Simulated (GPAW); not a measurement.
# Calculated records

```
! title: ZrGe2As4 monolayer: simulated STM images
! method: GPAW, PAW setups; slab in vacuum (and 1 further level or step)
! program: GPAW 26.7.0
! settings of one run: mode pw, cutoff 400 eV, PBE, k mesh (9, 9), fermi-dirac smearing, smearing width 0.05 eV, nbands 200, dipole on, probe 6.8 Å, height 4 Å, vac 9 Å, STM (-1.5, 2) V
! cost: 3 runs, 26 min in all on 1 thread of Intel Xeon Platinum 8488C (Sapphire Rapids), shared host (the runs of this entry)
! notes: The layer’s cell and atoms come from the relaxation; spin-orbit coupling and temperature are left out.
! work function, upper and lower face: 5.076 and 5.085 eV
! dipole along the normal: 0.0022 e Å, near the numerical noise
! corrugation at -1.5 V: 0.304 Å
! corrugation at 2 V: 0.131 Å
CELL_PARAMETERS angstrom
3.87641 0.00000 0.00000
-1.93820 3.35706 0.00000
0.00000 0.00000 28.23060
ATOMIC_POSITIONS crystal
As 0.00000 0.00000 0.31880
Ge 0.33333 0.66667 0.35846
As 0.33333 0.66667 0.44535
Zr 0.00000 0.00000 0.50000
As 0.33333 0.66667 0.55465
Ge 0.33333 0.66667 0.64154
As 0.00000 0.00000 0.68120
```

[Logs are printed without paths, hosts, clocks, repeated set-up lines and the standing remarks that a program may print on its own settings, such as how far it seeks lower states.]

[Hosts, paths, dates, database ids (printed as entryN), source tags and the programs' standing remarks are cut or masked in the printed files.]
